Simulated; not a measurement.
# Simulated STM of V monolayer on Au(111), started ferromagnetic

Wanted: filled- and empty-state images of V monolayer on Au(111), started ferromagnetic.

Program: an electronic-structure code. Level of theory: plane-wave DFT, PBE, built-in PAW, in the first sound run; inputs show where later runs differ. Results are calculated unless marked as measured.

Most raw output is cut from this account.

In doubt: warnings of the run leave room for a lower electronic state, so energies may not be the lowest and differences between runs may mislead.

### 1. The structure

The cell holds 10 atoms: 8 Au and 2 V. Cell: a = 5.770 Å, b = 2.885 Å, c = 26.422 Å, α = 90.0°, β = 90.0°, γ = 60.0°. Vacuum lies along c.

### 2. Relaxation

The structure is relaxed first, because levels and dipoles at a surface follow the positions of the outer atoms.

input.yaml reads:

```yaml
crystal:
  lattice:
    - [5.7699913345, 0.0, 0.0]
    - [1.4424978336, 2.4984795376, 0.0]
    - [0.0, 0.0, 26.4223563932]
  atoms:
    - { symbol: Au, position: [0.33333333, 0.66666667, 0.3216972731] }
    - { symbol: Au, position: [0.83333333, 0.66666667, 0.3216972731] }
    - { symbol: Au, position: [0.0, 0.0, 0.4108486365] }
    - { symbol: Au, position: [0.5, 0.0, 0.4108486365] }
    - { symbol: Au, position: [0.16666667, 0.33333333, 0.5] }
    - { symbol: Au, position: [0.66666667, 0.33333333, 0.5] }
    - { symbol: Au, position: [0.33333333, 0.66666667, 0.5891513635] }
    - { symbol: Au, position: [0.83333333, 0.66666667, 0.5891513635] }
    - { symbol: V, position: [0.0, 0.0, 0.6783027269], spin: 3.0 }
    - { symbol: V, position: [0.5, 0.0, 0.6783027269], spin: 3.0 }
magnetization:
  spin_polarized: true
kpoints:
  mp_grid: { grid: [6, 11, 1] }
hamiltonian:
  xc: pbe
scf:
  occupations: { method: fermi_dirac, width: 0.1 }
  convergence: { dr2_threshold: 1.0e-08 }
efield:
  axis: 3
  dipole_correction: true
  ramp_position: 0.97
  ramp_width: 0.06
relax:
  f_tol: 0.015
  max_steps: 90
  constraints: [{ sites: [0, 1, 2, 3] }]
output:
  write_potential: true
  write_density: true
  volumetric_format: npy
```

Started as:

```sh
$ dft run input.yaml --threads 4 --pin off --max-ram 12288MiB --backend cpu --events-out ev --progress --plain --runs-dir out
```

The job ended after 5.2 min (4 threads of Intel Xeon Platinum 8375C at 2.90GHz (Ice Lake), shared host; peak memory 2.5 GiB).

Step by step:

```csv
step,energy less that of the first step (eV),largest force component (eV/Å)
1,0.0000,1.1080
2,-0.1747,0.4583
3,-0.2324,0.0356
4,-0.2327,0.0010
```

The atoms that moved most (Å):

```
atom      dx     dy     dz  length
 Au7  -0.007  0.012  0.271   0.271
 Au8  -0.007  0.012  0.271   0.271
 Au5  -0.001  0.002  0.123   0.123
 Au6  -0.001  0.002  0.123   0.123
  V9  -0.009  0.013  0.095   0.097
 V10  -0.009  0.013  0.095   0.097
```

Numbers from this step:

* energy at zero smearing: -111015.6892 eV
* total moment: 3.287 μB
* work function, upper face: 4.503 eV
* work function, lower face: 5.158 eV
* dipole along the normal: 0.05219 e·Å
* step between the vacuum levels: -0.6550 eV

Site moment by atom:

| atom | site moment (μB) |
| --- | --- |
| Au1 | 0.00 |
| Au2 | 0.00 |
| Au3 | 0.00 |
| Au4 | 0.00 |
| Au5 | 0.00 |
| Au6 | 0.00 |
| Au7 | 0.02 |
| Au8 | 0.02 |
| V9 | 1.29 |
| V10 | 1.29 |

The relaxation took 4 steps and lowered the energy by 0.23 eV; the largest force on the free atoms ends at 9.7e-4 eV/Å.

The work function of the upper face is 4.50 eV.

### 3. Band densities for the images

This step: plane-wave DFT, PBE, built-in PAW; Tersoff-Hamann images.

In the Tersoff-Hamann model the current follows the density of the states between the Fermi level and the bias, at the tip's place. That density is a faint tail, so the mesh is dense, empty bands are added and converged tightly, and narrow windows give the spectrum.

input.yaml reads:

```yaml
crystal:
  lattice:
    - [5.7699913345, 0.0, 0.0]
    - [1.4424978336, 2.4984795376, 0.0]
    - [0.0, 0.0, 26.4223563932]
  atoms:
    - { symbol: Au, position: [0.33333333, 0.66666667, 0.3216972731] }
    - { symbol: Au, position: [0.83333333, 0.66666667, 0.3216972731] }
    - { symbol: Au, position: [0.0, 0.0, 0.4108486365] }
    - { symbol: Au, position: [0.5, 0.0, 0.4108486365] }
    - { symbol: Au, position: [0.1662268235, 0.3341096264, 0.5046651208] }
    - { symbol: Au, position: [0.6662268235, 0.3341096264, 0.5046651208] }
    - { symbol: Au, position: [0.3309291792, 0.6713415953, 0.5994050594] }
    - { symbol: Au, position: [0.8309291792, 0.6713415953, 0.5994050594] }
    - { symbol: V, position: [-0.0027962134, 0.0051440215, 0.6819157329], spin: 3.0 }
    - { symbol: V, position: [0.4972037866, 0.0051440215, 0.6819157329], spin: 3.0 }
magnetization:
  spin_polarized: true
kpoints:
  mp_grid: { grid: [12, 24, 1] }
hamiltonian:
  xc: pbe
scf:
  occupations: { method: fermi_dirac, width: 0.05 }
  convergence: { dr2_threshold: 1.0e-09 }
  n_extra_bands: 22
efield:
  axis: 3
  dipole_correction: true
  ramp_position: 0.97
  ramp_width: 0.06
output:
  band_densities:
    - { e_range: [-0.1, 0] }
    - { e_range: [-0.5, 0] }
    - { e_range: [-1.0, 0] }
    - { e_range: [0, 0.1] }
    - { e_range: [0, 0.5] }
    - { e_range: [0, 1.0] }
    - { e_range: [-2.0, -1.8] }
    - { e_range: [-1.8, -1.6] }
    - { e_range: [-1.6, -1.4] }
    - { e_range: [-1.4, -1.2] }
    - { e_range: [-1.2, -1.0] }
    - { e_range: [-1.0, -0.8] }
    - { e_range: [-0.8, -0.6] }
    - { e_range: [-0.6, -0.4] }
    - { e_range: [-0.4, -0.2] }
    - { e_range: [-0.2, 0.0] }
    - { e_range: [0.0, 0.2] }
    - { e_range: [0.2, 0.4] }
    - { e_range: [0.4, 0.6] }
    - { e_range: [0.6, 0.8] }
    - { e_range: [0.8, 1.0] }
    - { e_range: [1.0, 1.2] }
    - { e_range: [1.2, 1.4] }
    - { e_range: [1.4, 1.6] }
    - { e_range: [1.6, 1.8] }
    - { e_range: [1.8, 2.0] }
  band_residual_tolerance: 0.0001
  dos: { projected: true, e_range: [-5, 4] }
  write_potential: true
  write_density: true
  volumetric_format: npy
```

Run time: 12 min. Hardware: 4 threads; peak memory 10 GiB.

This step gave:

| Property | Result |
| --- | --- |
| energy at zero smearing | -111015.6834 eV |
| total moment | 3.503 μB |
| work function, upper face | 4.477 eV |
| work function, lower face | 5.154 eV |
| dipole along the normal | 0.05392 e·Å |
| decay constant at -0.1 V | 1.140 Å⁻¹ |
| decay constant at -0.5 V | 1.204 Å⁻¹ |
| decay constant at -1 V | 1.173 Å⁻¹ |
| decay constant at +0.1 V | 1.300 Å⁻¹ |
| decay constant at +0.5 V | 1.062 Å⁻¹ |
| decay constant at +1 V | 1.055 Å⁻¹ |
| step between the vacuum levels | -0.6767 eV |

Tip height over the top atom over a1 and a2. Constant current at the density 3.843e-05 e/Å^3, sample bias +0.1 V, tip polarisation 0.4 along the up spin.

Ten even steps from '0' (2.985 Å) to '9' (3.022 Å):
```
98742224689874222468
88742123578874212357
77642112467764211246
66642101246664210124
55542100135554210013
34432100123443210012
23332100012333210001
12221100011222110001
11221110011122111001
11111111111111111111
11112222221111222222
22112233332211223333
32212344443221234444
43222345654322234565
64322346776432234677
75422356887542235688
87532357898753235789
98542346899854234689
98642246899864224689
98742235799874223579
```
Columns: a1 from 0 to 0.95; rows upwards: a2 from 0 to 0.95.

Tip height over the top atom over a1 and a2. Constant current at the density 4.507e-05 e/Å^3, sample bias -0.1 V.

Ten even steps from '_' (2.984 Å) to '@' (3.024 Å):
```
@@@@%%++--..::==**%%@@@@%%++--..::==**%%
@@@@%%**--....--++%%@@@@%%**--....--++%%
%%@@%%**--::..::==##%%@@%%**--::..::==##
##%%##**==::..::==**##%%##**==::..::==**
**####++==::....--++**####++==::....--++
++****++--::....::==++****++--::....::==
==++++==--::....::--==++++==--::....::--
----==----::......::----==----::......::
::::::::::::......::::::::::::::......::
::::......::::::::::::::......::::::::::
::..........::::--::::..........::::--::
::..______..::------::..______..::------
--::..____..::======--::..____..::======
==--..____..::==++++==--..____..::==++++
**==::____..::++******==::____..::++****
##++--..__..::++######++--..__..::++####
%%**==::__..::++##%%%%**==::__..::++##%%
@@##++--....::++##@@@@##++--....::++##@@
@@%%**--....::++##@@@@%%**--....::++##@@
@@@@##==::..::==##@@@@@@##==::..::==##@@
```
Columns: a1 from 0 to 0.95; rows upwards: a2 from 0 to 0.95.

Tip height over the top atom over a1 and a2. Constant current at the density 5.431e-05 e/Å^3, sample bias -0.1 V, tip polarisation 0.4 along the up spin.

Ten even steps from '_' (2.966 Å) to '@' (3.052 Å):
```
@@@@##++::....--**%%@@@@##++::....--**%%
@@@@##++--....--++##@@@@##++--....--++##
%%%%##++--..__::==**%%%%##++--..__::==**
##%%##++--..__..--++##%%##++--..__..--++
**##**++--..____::==**##**++--..____::==
==****==--..____..--==****==--..____..--
--======--..______::--======--..______::
::------::..______..::------::..______..
::::--::::..______..::::--::::..______..
..::::::..............::::::............
..............::::::..............::::::
::..........::------::..........::------
--::..__....::--====--::..__....::--====
==--..____..--==++++==--..____..--==++++
**==::..__..--++******==::..__..--++****
##++--......--++######++--......--++####
%%**==::....--++##%%%%**==::....--++##%%
@@##++--....--++##@@@@##++--....--++##@@
@@%%**--....::++##@@@@%%**--....::++##@@
@@@@##==::..::==##@@@@@@##==::..::==##@@
```
Columns: a1 from 0 to 0.95; rows upwards: a2 from 0 to 0.95.

Tip height over the top atom over a1 and a2. Constant current at the density 1.371e-03 e/Å^3, sample bias -1 V, tip polarisation 0.4 along the up spin.

Ten even steps from '_' (2.993 Å) to '@' (3.007 Å):
```
@@@@##++--::::==##@@@@@@##++--::::==##@@
@@@@##++--::::--++##@@@@##++--::::--++##
%%@@##++--....::==##%%@@##++--....::==##
##%%##++::..__..--++##%%##++::..__..--++
**####++--..____::==**####++--..____::==
++####++--..____..--++####++--..____..--
++****++--..______::++****++--..______::
==++++++--::______::==++++++--::______::
--++++++==::..____::--++++++==::..____::
--==++++==--::....::--==++++==--::....::
--==++++++--::::::::--==++++++--::::::::
====++++++==--------====++++++==--------
++++++++++++++++++++++++++++++++++++++++
++++++++++++++++++++++++++++++++++++++++
****++++++++++**####****++++++++++**####
####++++++++++####%%####++++++++++####%%
%%##**++==++++##%%@@%%##**++==++++##%%@@
@@%%##++====++##%%@@@@%%##++====++##%%@@
@@@@##++==--++**%%@@@@@@##++==--++**%%@@
@@@@##++--::--++##@@@@@@##++--::--++##@@
```
Columns: a1 from 0 to 0.95; rows upwards: a2 from 0 to 0.95.

Density over a1 and a2. Constant height 5 Å over the top atom, sample bias +0.1 V, tip polarisation 0.4 along the up spin.

Values in units of 1e-7 e/Å³, 12 rows by 16 columns, each cell a mean:
```
2.3 2.3 2.3 2.3 2.3 2.3 2.3 2.3 2.3 2.3 2.3 2.3 2.3 2.3 2.3 2.3
2.3 2.3 2.3 2.3 2.3 2.3 2.3 2.3 2.3 2.3 2.3 2.3 2.3 2.3 2.3 2.3
2.3 2.3 2.3 2.3 2.3 2.3 2.3 2.3 2.3 2.3 2.3 2.3 2.3 2.3 2.3 2.3
2.3 2.3 2.3 2.3 2.3 2.3 2.3 2.3 2.3 2.3 2.3 2.3 2.3 2.3 2.3 2.3
2.3 2.3 2.3 2.3 2.3 2.3 2.3 2.3 2.3 2.3 2.3 2.3 2.3 2.3 2.3 2.3
2.3 2.3 2.3 2.3 2.3 2.3 2.3 2.3 2.3 2.3 2.3 2.3 2.3 2.3 2.3 2.3
2.3 2.3 2.3 2.3 2.3 2.3 2.3 2.3 2.3 2.3 2.3 2.3 2.3 2.3 2.3 2.3
2.3 2.3 2.3 2.3 2.3 2.3 2.3 2.3 2.3 2.3 2.3 2.3 2.3 2.3 2.3 2.3
2.3 2.3 2.3 2.3 2.3 2.3 2.3 2.3 2.3 2.3 2.3 2.3 2.3 2.3 2.3 2.3
2.3 2.3 2.3 2.3 2.3 2.3 2.3 2.3 2.3 2.3 2.3 2.3 2.3 2.3 2.3 2.3
2.3 2.3 2.3 2.3 2.3 2.3 2.3 2.3 2.3 2.3 2.3 2.3 2.3 2.3 2.3 2.3
2.3 2.3 2.3 2.3 2.3 2.3 2.3 2.3 2.3 2.3 2.3 2.3 2.3 2.3 2.3 2.3
```
Columns: a1 from 0 to 0.95; rows upwards: a2 from 0 to 0.95.

The local density of states 4 A over the top atom by energy, zero at the Fermi level; values in e/(Å³ eV):

```
energy (eV)  mean over the cell  over the first top atom  over the second top atom  over V (atom 9)  over Au (atom 7)
      -1.90              1.6e-5                   1.6e-5                    1.6e-5           1.6e-5            1.7e-5
      -1.70              1.4e-5                   1.3e-5                    1.3e-5           1.3e-5            1.5e-5
      -1.50              1.3e-5                   1.2e-5                    1.2e-5           1.2e-5            1.4e-5
      -1.30              1.4e-5                   1.2e-5                    1.2e-5           1.2e-5            1.5e-5
      -1.10              2.5e-5                   2.2e-5                    2.2e-5           2.2e-5            2.7e-5
      -0.90              1.4e-4                   1.4e-4                    1.4e-4           1.4e-4            1.4e-4
      -0.70              2.6e-4                   2.6e-4                    2.6e-4           2.6e-4            2.6e-4
      -0.50              5.9e-5                   5.8e-5                    5.8e-5           5.8e-5            5.8e-5
      -0.30              4.7e-5                   4.8e-5                    4.8e-5           4.8e-5            4.6e-5
      -0.10              4.2e-5                   4.3e-5                    4.3e-5           4.3e-5            4.2e-5
      -0.05              4.7e-5                   4.7e-5                    4.7e-5           4.7e-5            4.6e-5
       0.05              2.8e-5                   2.7e-5                    2.7e-5           2.7e-5            2.9e-5
       0.10              4.2e-5                   4.2e-5                    4.2e-5           4.2e-5            4.2e-5
       0.30              8.2e-5                   8.1e-5                    8.1e-5           8.1e-5            8.2e-5
       0.50              4.6e-4                   4.6e-4                    4.6e-4           4.6e-4            4.6e-4
       0.70              1.1e-4                   1.1e-4                    1.1e-4           1.1e-4            1.1e-4
       0.90              7.4e-5                   7.6e-5                    7.6e-5           7.6e-5            7.4e-5
       1.10              1.1e-4                   1.1e-4                    1.1e-4           1.1e-4            1.1e-4
       1.30              1.3e-4                   1.3e-4                    1.3e-4           1.3e-4            1.3e-4
       1.50              1.2e-4                   1.3e-4                    1.3e-4           1.3e-4            1.2e-4
       1.70              1.1e-4                   1.2e-4                    1.2e-4           1.2e-4            1.1e-4
       1.90              2.0e-4                   2.1e-4                    2.1e-4           2.1e-4            2.0e-4
```

Table of spin polarisation of the vacuum states at 4 A by energy, zero at the Fermi level:

```
energy (eV)  mean over the cell  over the first top atom  over the second top atom  over V (atom 9)  over Au (atom 7)
      -1.90               0.625                    0.613                     0.613            0.613             0.631
      -1.70               0.385                    0.352                     0.352            0.352             0.403
      -1.50              -0.226                   -0.290                    -0.290           -0.290            -0.197
      -1.30              -0.181                   -0.334                    -0.334           -0.334            -0.122
      -1.10              -0.349                   -0.521                    -0.521           -0.521            -0.271
      -0.90               0.682                    0.684                     0.684            0.684             0.684
      -0.70               0.826                    0.837                     0.837            0.837             0.823
      -0.50               0.378                    0.428                     0.428            0.428             0.346
      -0.30               0.370                    0.445                     0.445            0.445             0.339
      -0.10               0.510                    0.593                     0.593            0.593             0.459
      -0.05               0.666                    0.734                     0.734            0.734             0.619
       0.05               0.171                    0.353                     0.353            0.353            0.0606
       0.10              0.0870                    0.241                     0.241            0.241          -0.00625
       0.30              -0.489                   -0.343                    -0.343           -0.343            -0.576
       0.50              -0.962                   -0.957                    -0.957           -0.957            -0.963
       0.70              -0.740                   -0.723                    -0.723           -0.723            -0.731
       0.90              -0.566                   -0.534                    -0.534           -0.534            -0.577
       1.10               0.323                    0.326                     0.326            0.326             0.330
       1.30               0.626                    0.610                     0.610            0.610             0.651
       1.50               0.537                    0.521                     0.521            0.521             0.525
       1.70               0.428                    0.361                     0.361            0.361             0.442
       1.90               0.604                    0.587                     0.587            0.587             0.609
```

States from 0 to 1 eV. Table of planar mean of the window's density by height over the top atom:

```csv
height over the top atom (Å),planar mean of the window's density (e/Å³)
1.50,0.0240
1.75,0.0151
2.00,0.00925
2.25,0.00563
2.50,0.00341
2.75,0.00205
3.00,0.00123
3.25,7.3e-4
3.50,4.4e-4
3.75,2.6e-4
4.00,1.5e-4
4.25,9.0e-5
4.50,5.3e-5
4.75,3.1e-5
5.00,1.8e-5
5.25,1.1e-5
5.50,6.1e-6
5.75,3.6e-6
6.00,2.1e-6
6.25,1.2e-6
6.50,7.1e-7
6.75,4.1e-7
```

Projected DOS per atom over height of the atomic layer and energy from the Fermi level. Layers: Au2 Au2 Au2 Au2 V2 from below.

Ten even steps from '_' (0.13 states/eV) to '@' (3.17 states/eV), each cell a mean:
```
__________
__________
________::
________::
________==
________##
________++
________##
________@@
________##
________**
________##
______..++
..______::
%%%%++..::
%%##**::__
**==++::__
%%==@@==__
##==**##__
%%******__
%%%%##@@__
==****##__
```
Columns: height of the atomic layer (Å) from 8.5 to 18.0 (not evenly spaced); rows upwards: energy from the Fermi level (eV) from -4.97 to 3.92.

Site moment by atom:

```
atom  site moment (μB)
 Au1              0.00
 Au2              0.00
 Au3              0.00
 Au4              0.00
 Au5              0.00
 Au6              0.00
 Au7              0.02
 Au8              0.02
  V9              1.37
 V10              1.37
```

Spin density in the ca plane at fractional y = 0.000, with atoms of Au and V within 0.2 Å of it.

Ten even steps from '0' (0.0 e/Å³) to '9' (1.5 e/Å³), each cell a mean:
```
00000000000000000000000137410000000000000000
00000000000000000000000012100000000000000000
00000000000000000000000000000000000000000000
00000000000000000000000000000000000000000000
00000000000000000000000000000000000000000000
00000000000000000000000012100000000000000000
00000000000000000000000137410000000000000000
00000000000000000000000159620000000000000000
00000000000000000000000024210000000000000000
00000000000000000000000001000000000000000000
00000000000000000000000000000000000000000000
00000000000000000000000000000000000000000000
00000000000000000000000000000000000000000000
00000000000000000000000014210000000000000000
00000000000000000000000159620000000000000000
```
Columns run along c (16.0 Å, from fractional 0.34 to 0.94 of the cell), rows up along a (5.8 Å). Atoms in or near the plane, at fractional coordinates: Au at (0.41, 0.00), Au at (0.41, 0.50), V at (0.68, 0.00), V at (0.68, 0.50).

Band density in the ca plane at fractional y = 0.000, with atoms of Au and V within 0.2 Å of it.

Ten steps, logarithmic in the rise over the least value, from '0' (0.00 Å⁻³) to '9' (0.17 Å⁻³), each cell a mean:
```
00012222210000000000012579863100000000000000
00001001100000000010012356542100000000000000
10000000000111111111111233322100000000000000
10000000000111111112211122221100000000000000
10000000000111111111111233322100000000000000
00011001100000000011012356542100000000000000
00012222210000000000012579863100000000000000
00022232210000000000012589963200000000000000
00011111100000000000012468753100000000000000
10000000000011000111111344432100000000000000
10000000000111111112111222221100000000000000
10000000000111111112111222221100000000000000
00000000000011000111111344432100000000000000
00011111100000000000012467753100000000000000
00022332210000000000012589963200000000000000
```
Columns run along c (16.0 Å, from fractional 0.34 to 0.94 of the cell), rows up along a (5.8 Å). Atoms in or near the plane, at fractional coordinates: Au at (0.41, 0.00), Au at (0.41, 0.50), V at (0.68, 0.00), V at (0.68, 0.50).

(Continued in part 2 of 2.)

[Logs are printed without paths, hosts, clocks, repeated set-up lines and the standing remarks that a program may print on its own settings, such as how far it seeks lower states.]

[Hosts, paths, dates, database ids (printed as entryN), source tags and the programs' standing remarks are cut or masked in the printed files.]
